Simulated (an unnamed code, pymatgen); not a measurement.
# Powder indexing, worked

A single-phase powder gives the lines below with Cu Kα (mean) X-rays, λ = 1.54184 Å. Its formula is Cu0.6Mn0.4S2Na. Its calculated density is 2.63 g/cm³.

Calculated pattern (pymatgen): kinematic powder X-ray diffraction, neutral independent atoms without anomalous dispersion, Lorentz-polarisation factor of an unpolarised beam without monochromator, no thermal factor. Listed are lines of intensity 2 or more between 5° and 60°.

| 2θ (°) | I |
| --- | --- |
| 14.424 | 29.2 |
| 19.831 | 3.2 |
| 20.472 | 100.0 |
| 24.625 | 5.6 |
| 29.097 | 8.0 |
| 30.980 | 5.5 |
| 32.206 | 2.4 |
| 38.841 | 19.5 |
| 40.290 | 22.8 |
| 40.300 | 47.4 |
| 41.637 | 3.9 |
| 44.249 | 2.5 |
| 50.462 | 13.9 |
| 50.489 | 2.6 |
| 52.758 | 6.5 |
| 56.041 | 4.8 |
| 56.257 | 6.0 |
| 57.203 | 14.9 |

**Task.** Index the lines, give the cell and say what the absences tell of the space group.

The lines index on orthorhombic axes, where 1/d² = h²/a² + k²/b² + l²/c². Least squares over the listed lines gives 1/a² = 0.046506, 1/b² = 0.006630 and 1/c² = 0.023374 Å⁻².

| 2θ (°) | 1/d² obs | hkl | 1/d² calc |
| --- | --- | --- | --- |
| 14.424 | 0.02652 | 020 | 0.02652 |
| 19.831 | 0.04989 | 021 | 0.04989 |
| 20.472 | 0.05313 | 110 | 0.05314 |
| 24.625 | 0.07651 | 111 | 0.07651 |
| 29.097 | 0.10617 | 130 | 0.10617 |
| 30.980 | 0.12001 | 022 | 0.12001 |
| 32.206 | 0.12944 | 041 | 0.12945 |
| 38.841 | 0.18602 | 200 | 0.18602 |
| 40.290 | 0.19957 | 042 | 0.19957 |
| 40.300 | 0.19967 | 132 | 0.19967 |
| 41.637 | 0.21254 | 220 | 0.21254 |
| 44.249 | 0.23867 | 060 | 0.23866 |
| 50.462 | 0.30574 | 152 | 0.30574 |
| 50.489 | 0.30604 | 222 | 0.30604 |
| 52.758 | 0.33216 | 062 | 0.33216 |
| 56.041 | 0.37135 | 170 | 0.37135 |
| 56.257 | 0.37398 | 004 | 0.37399 |
| 57.203 | 0.38560 | 242 | 0.38559 |

Cell: a = 4.6371 Å, b = 12.2817 Å, c = 6.5408 Å; volume 372.5 Å³. The axes may be named in another order, which changes the symbols below.

All indices obey h+k=2n, so the lattice is C-centred (C). Further conditions: h0l: l=2n (conditions on zones mark glide planes, those on rows screw axes). Absences alone leave Cmc2_1, C2cm and Cmcm; intensities must choose among them.

Z = ρV/(1.6605 M) = 2.63 × 372.5/(1.6605 × 147.22) = 4.01, so Z = 4.

Structure used (Cu₀.₆Mn₀.₄S₂Na, Cmcm (no. 63)):

```csv
site,atom,x,y,z,occupancy
4c,Cu/Mn,0,0.9969,3/4,0.6/0.4
8f,S,1/2,0.6178,0.9951,1
4c,Na,0,0.6821,3/4,1
```

A made-up structure: cell and coordinates come from a PBEsol relaxation of a made-up starting structure. For this simulation it was changed by hand, without relaxation: Mn replaces 0.4 of the Cu.

Measured cost of the runs behind these results (NaCuS2), all on 4 threads of Arm Neoverse V2, shared host:

| program | run | level | atoms | k-mesh | cutoff | wall time |
| --- | --- | --- | --- | --- | --- | --- |
| pymatgen | X-ray powder pattern | – | – | – | – | 0.97 s |
| unnamed code | cell relaxation | PBEsol, spin-polarised | 8 | 7×7×5 | 420 eV | 78 s |

[Logs are printed without paths, hosts, clocks, repeated set-up lines and the standing remarks that a program may print on its own settings, such as how far it seeks lower states.]

[A formula made up here can match a known compound.]
